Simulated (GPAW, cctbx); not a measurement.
# Bonding in Rb2TlVBr6 as X-rays see it

Question: by how much does bonding change the X-ray structure factors of Rb2TlVBr6, how firmly does DFT give the change, and what does a routine refinement make of it?

The start was made by putting kin elements into a known structure type; the compound need not exist, or be stable, in this form. All numbers below are calculated.

### 1. Find the equilibrium geometry

The density hangs on the geometry, so cell and atoms are relaxed first, with the symmetry held. The cutoff is set higher than for the density because stress converges slowly with plane waves.

Settings: GPAW 26.7.0, PBE, 570 eV, 2×2×2 k-points, Fermi–Dirac width 0.05 eV, spin-polarised, BFGS to 0.03 eV/Å.

```text
cell
1.0
     0.000000000    5.621000000    5.621000000
     5.621000000    0.000000000    5.621000000
     5.621000000    5.621000000    0.000000000
Tl Rb Br V
1 2 6 1
Direct
0.500000000 0.500000000 0.500000000
0.250000000 0.250000000 0.250000000
0.750000000 0.750000000 0.750000000
0.764100000 0.764100000 0.235900000
0.764100000 0.235900000 0.764100000
0.235900000 0.764100000 0.235900000
0.235900000 0.764100000 0.764100000
0.235900000 0.235900000 0.764100000
0.764100000 0.235900000 0.235900000
0.000000000 0.000000000 0.000000000
```

```console
$ OMP_NUM_THREADS=1 mpirun -n 4 gpaw python run.py > gpaw.log
```

```text
BFGS:    0      -34.276700        1.032279
BFGS:    1      -34.363568        0.927140
BFGS:    2      -34.635873        0.304882
BFGS:    3      -34.662403        0.202120
...
BFGS:    7      -34.710415        0.123430
BFGS:    8      -34.716035        0.050114
BFGS:    9      -34.716769        0.009345
cell  8.0937 8.0937 8.0937  60.00 60.00 60.00
volume 374.904 A^3, largest force 0.009 eV/A, largest stress 0.01 GPa
```

After 9 steps the volume has changed by +5.5 % and the energy by -0.440 eV; the largest stress left is 0.01 GPa. It took 4.5 min on 4 cores of Arm Neoverse V2 (shared host), peak memory 1.7 GiB.

Relaxed structure: Fm-3m (no. 225), a = 11.4462 Å, b = 11.4462 Å, c = 11.4462 Å, α = 90.00°, β = 90.00°, γ = 90.00°.

```
atom  mult.    x    y       z
 Tl1      4  1/2    0       0
 Rb1      8  1/4  3/4     3/4
 Br1     24    0    0  0.7767
  V1      4    0    0       0
```

### 2. Density and charge transfer

X-rays see the whole electron density, so the PAW density is rebuilt with its core regions. Subtracting spherical free atoms from the same code cancels the cores and leaves the deformation density Δρ, the part due to bonding.

Settings: PBE, 450 eV, 3×3×3 k-points, Fermi–Dirac width 0.05 eV, spin-polarised; primitive cell of 10 atoms.

```console
$ OMP_NUM_THREADS=1 mpirun -n 4 gpaw python run.py > gpaw.log
```

```text
|iter:   1|       0s |  -35.136701 | -0.06 |       |  +2.0053|
|iter:   2|       2s |  -35.037809 | -1.61 | -1.30 |  +2.0050|
|iter:   3|       4s |  -35.021137 | -0.87 | -1.34 |  +2.0021|
...
|iter:  10|      18s |  -34.647117c| -6.18 | -4.04c|  +2.0000|
|iter:  11|      20s |  -34.647118c| -6.87 | -4.58c|  +2.0000|
|iter:  12|      21s |  -34.647118c| -7.51c| -5.12c|  +2.0000|
```

```text
grid (80, 80, 80)  electrons 388.000  moved by bonding 1.644 e
deformation density beyond 0.5 A of the nuclei: max 0.215, min -0.337 e/A^3
atom        x       y       z   Voronoi charge  moment
Tl1    0.5000  0.5000  0.5000      0.271      -0.01
Rb2    0.2500  0.2500  0.2500      0.289       0.00
Rb3    0.7500  0.7500  0.7500      0.289       0.00
Br4    0.7767  0.7767  0.2233     -0.161      -0.02
Br5    0.7767  0.2233  0.7767     -0.161      -0.02
Br6    0.2233  0.7767  0.2233     -0.161      -0.02
Br7    0.2233  0.7767  0.7767     -0.161      -0.02
Br8    0.2233  0.2233  0.7767     -0.161      -0.02
Br9    0.7767  0.2233  0.2233     -0.161      -0.02
V 10   0.0000  0.0000  0.0000      0.119       1.84
mean inner potential of superposed free atoms 10.898 V
total magnetic moment 2.000 muB
```

Deformation density in a plane through the shortest contact of the Br atom at the origin, in 0.01 e/Å³ (clipped at ±99); x from -1.6 to 4.2 Å, y from 2.4 down to -2.4 Å:

```text
  0   0   0  -1  -1   0   0   1   2   1   .   .  -1   2   2   0
  0   0   0   0   0   0   0   0   1   1  -3  -4  -1   1   1   0
  0   0   0   1   1   0   0   0   0   2   6   7   5   1   0   0
 -1   0   1   2   2   1   0   0  -1   1   4   5   3   0  -1   0
  0   0   2   3   3   1   1   1  -1  -2  -3  -6  -2  -2   0   2
  0   0   0   0   .  -3   1   6   1  -1   8   .   7  -2   3   5
  0   0  -2   .   .   .   0   8   2 -10   .   .   .  -5   5   7
  0   0   0   0   .  -3   1   6   1  -1   7   .   8  -2   3   5
  0   0   2   3   3   1   1   1  -1  -2  -3  -6  -2  -2   0   2
 -1   0   1   2   2   1   0   0  -1   1   4   5   3   0  -1   0
  0   0   0   1   1   0   0   0   0   2   6   7   5   1   0   0
  0   0   0   0   0   0   0   0   1   1  -3  -4  -1   1   1   0
  0   0   0  -1  -1   0   0   1   2   1   .   .  -1   2   1   0
```

Atoms in or within 0.15 Å of the plane: Br (0.0, 0.0), V (2.6, 0.0) Å. Dots mark points within about 0.45 Å of a nucleus; large values next to them are atomic features.

Br gains most (-0.16 e) and Rb loses most (+0.29 e), as electronegativity suggests. Such charges fall far short of formal ones, since overlapping free atoms already put density on their neighbours. Along the shortest contact from the Br atom at the map's origin, Br–V at 2.56 Å, Δρ is +0.07 e/Å³ at the midpoint and highest, +0.08, 1.08 Å from Br (points within 0.5 Å of a nucleus left out): a modest build-up. At the midpoints of other shortest contacts it is 0.00 (Tl–Br, 3.17 Å) e/Å³. Point values carry grid noise of about 0.01 e/Å³. The cell's moment is 2.00 μB; the largest inside an atomic sphere is 1.84 μB. The run needed 12 iterations, 31 s.

### 3. Structure factors

The Fourier components of Δρ, added to those of the free atoms, give the static X-ray structure factors; the Mott–Bethe relation turns them into the Fourier components V of the potential that fast electrons feel.

```text
static structure factors of the conventional cell: F in electrons, V (Mott-Bethe) in volts
   h  k  l      d  |F| table  |F| free   |F| DFT   change   |V| free  |V| DFT  change %
   1  1  1  6.6085    94.282    93.978    92.941   -1.037     0.271    0.132    -51.1
   0  2  0  5.7231   397.464   397.042   398.456    1.414     1.855    1.713     -7.6
   0  2  2  4.0468   418.386   418.451   416.940   -1.512     2.237    2.312      3.4
   1  3  1  3.4512   253.908   253.899   253.958    0.059     0.713    0.711     -0.3
   2  2  2  3.3042   567.936   568.401   570.935    2.534     3.500    3.416     -2.4
   0  4  0  2.8615  1242.954  1243.076  1244.920    1.844     6.217    6.170     -0.7
   1  3  3  2.6259   388.770   389.056   389.489    0.433     1.391    1.381     -0.7
   0  4  2  2.5594   296.524   296.247   296.553    0.305     1.177    1.171     -0.5
   2  4  2  2.3364   327.036   326.525   327.207    0.683     1.269    1.258     -0.9
   3  3  3  2.2028   509.179   509.503   509.989    0.486     1.885    1.878     -0.4
   1  5  1  2.2028    26.969    26.947    26.847   -0.100     0.630    0.631      0.2
   0  4  4  2.0234  1069.859  1069.701  1068.907   -0.794     4.520    4.530      0.2
   1  5  3  1.9348   108.948   109.030   109.355    0.325     0.036    0.032    -10.5
   2  4  4  1.9077   228.346   227.929   227.488   -0.441     0.740    0.745      0.7
```

The largest X-ray change is +2.53 e on 222, 0.4 % of |F|. For electrons V goes as (Z − F)/g², so a change of F counts against Z − F, which is small at low angle and wherever the atoms' terms cancel: |V| of 111 moves by -51.1 % (0.27 to 0.13 V) against -1.1 % in |F|. These compare absolute values; so weak a component may also change sign. The last three rows still change by up to 0.79 e; the table stops while the angles are still low. The tabulated Hartree–Fock atoms differ from the free DFT atoms by up to 0.51 e, so the choice of reference atom matters too.

### 4. How cheap can the run be?

Cutoff and k-mesh: one is changed at a time, to find what the result needs.

| run | ΔF 222 (e) | ΔF 040 (e) | ΔF 022 (e) | q(Br) (e) | moved (e) | time |
| --- | --- | --- | --- | --- | --- | --- |
| 450 eV 3×3×3 | +2.534 | +1.844 | -1.512 | -0.161 | 1.644 | 31 s |
| 250 eV 3×3×3 | +2.565 | +1.787 | -1.547 | -0.158 | 1.648 | 16 s |
| 350 eV 3×3×3 | +2.547 | +1.828 | -1.520 | -0.160 | 1.625 | 24 s |
| 750 eV 3×3×3 | +2.533 | +1.844 | -1.510 | -0.158 | 1.654 | 80 s |
| 450 eV 1×1×1 | +3.262 | +2.515 | -1.747 | -0.184 | 1.939 | 13 s |
| 450 eV 2×2×2 | +2.548 | +1.851 | -1.518 | -0.162 | 1.647 | 25 s |

Within 0.05 e of the base on all three: 350 eV 3×3×3, 450 eV 2×2×2 and 750 eV 3×3×3. The largest error, 0.728 e, comes with 450 eV 1×1×1. The moved charge is off by up to 18 % among these runs. Times are from shared hosts.

### 5. What a spherical-atom refinement makes of it

Routine crystallography fits spherical atoms. To see the bias, intensities are simulated from tabulated atoms plus the DFT change ΔF, so that bonding alone can misfit (17152 reflections of the full sphere, merged to the counts below, to 0.45 Å, 1 % proportional noise plus counting noise, assumed isotropic U as listed, Δρ smeared by the mean U) and refined with cctbx over different ranges.

| range | data | R1 | GooF | U Tl1 (true 0.0033) | U Rb1 (true 0.0045) | U Br1 (true 0.0045) | U V1 (true 0.0053) | largest shift (Å) | Δρ max, min (e/Å³) |
| --- | --- | --- | --- | --- | --- | --- | --- | --- | --- |
| all data | 489 | 0.0025 | 0.94 | 0.0033 | 0.0045 | 0.0045 | 0.0053 | 0.0001 | 0.22, -0.32 |
| low resolution, d > 0.84 | 96 | 0.0020 | 1.04 | 0.0033 | 0.0046 | 0.0045 | 0.0056 | 0.0001 | 0.12, -0.12 |
| high order, d < 0.75 | 361 | 0.0028 | 0.89 | 0.0033 | 0.0045 | 0.0045 | 0.0053 | 0.0001 | 0.18, -0.17 |
| occupancies free, d > 0.7 | 154 | 0.0020 | 0.98 | 0.0033 | 0.0046 | 0.0045 | 0.0053 | 0.0000 | 0.13, -0.09 |

With all data GooF is 0.94, so at this noise the bonding hardly shows; the top residual peak lies 0.60 Å from V and 2.26 Å from Br. No U is off by more than 3 s.u. at low resolution. With Tl1 held at 1 and the scale free, the other occupancies refine to Rb1 1.000(0.001), Br1 0.999(0.001) and V1 0.997(0.002), within three s.u. of full.

### 6. Answer

Bonding moves 1.64 e in the primitive cell of Rb2TlVBr6 and changes the structure factors of the conventional cell in the table above by at most 2.53 e (222, 0.4 %), and among reflections above 2 % of the strongest by up to 1.1 % (111). The shortest bond, Br–V, has Δρ = +0.07 e/Å³ at its midpoint. Within 0.05 e of the base on all three: 350 eV 3×3×3, 450 eV 2×2×2 and 750 eV 3×3×3. The largest error, 0.728 e, comes with 450 eV 1×1×1. The moved charge is off by up to 18 % among these runs. With all data GooF is 0.94, so at this noise the bonding hardly shows. Limits: static density, frozen cores, no spin–orbit coupling; a ferromagnetic start is the only order tried, and the real ground state may be antiferromagnetic or insulating; no Hubbard U on V.

[Outputs are excerpts: Python notices, other lines and further rows are left out; steps that failed or that the build refused (PBEsol, TPSS) are not shown.]

[Logs are printed without paths, hosts, clocks, repeated set-up lines and the standing remarks that a program may print on its own settings, such as how far it seeks lower states.]
